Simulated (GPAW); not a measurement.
Entries from a set of simulations; values are calculated unless marked as measured.

**zinc-blende (ZnS)₁₋ₓ(ZnSe)ₓ at x = 0.125: the Zn K absorption edge**

The cell holds 16 atoms: 8 Zn, 7 S and 1 Se. Its edges and angles: a = 7.697 Å, b = 7.697 Å, c = 7.697 Å, α = 60.0°, β = 60.0°, γ = 60.0°. 16-atom zinc-blende cell, 1 of 8 S sites taken by Se at random, lattice constants typed for the ends and interpolated (Vegard), atoms relaxed.

- method: X-ray absorption from dipole matrix elements to empty bands, plane-wave PAW PBE (and 2 further levels or steps)
- program: GPAW 26.7.0
- settings of one run: absorber element Zn, edge K, core hole XCH, cutoff 400 eV, 3×3×3 k-mesh, smearing width 0.04 eV, charge keyword -1 e, hole distance 7.697 Å, k mesh spectrum 4×4×4, empty bands 165, core width tabulated 1.67 eV
- cost: 6 runs, 10 min in all on 4 MPI ranks of AMD EPYC 9R14 (Zen 4), shared host (the runs of this entry)
- absorber and edge: Zn K, atom 1 of the ground-state input (counted from 1)
- surroundings: 3 S at 2.34 Å and 1 Se at 2.42 Å (distorted tetrahedral)
- highest intensity below 24 eV: 4.8 eV above the zero, height 2.03
- photon energy of the zero, with the added terms: 9661.8 eV (raw 9692.8 eV; uncertain by a few eV)

The Zn K edge of atom 1, with 3 S at 2.34 Å and 1 Se at 2.42 Å (distorted tetrahedral), has its highest intensity of the first 24 eV at 4.8 eV above the zero, near 9667 eV in photon energy (uncertain by a few eV), 2.0 times the mean level of the first 20 eV (Gaussian full width 1.67 eV up to 4 eV, rising linearly to 3.5 eV at 25 eV). The script folds with a Gaussian, whereas the core hole's own line is a Lorentzian, so the onset is too steep and the first peak too high.

[Hosts, paths, dates, database ids (printed as entryN), source tags and the programs' standing remarks are cut or masked in the printed files.]

[Lists of maxima count a maximum above −3 eV only where it reaches 4 % of the highest in the window and stands out from its surroundings by 2 % of it (1.5 % where it reaches 55 %); shoulders and weaker maxima are passed over, and of the rest the first, up to two pre-edge ones and the few strongest are named.]
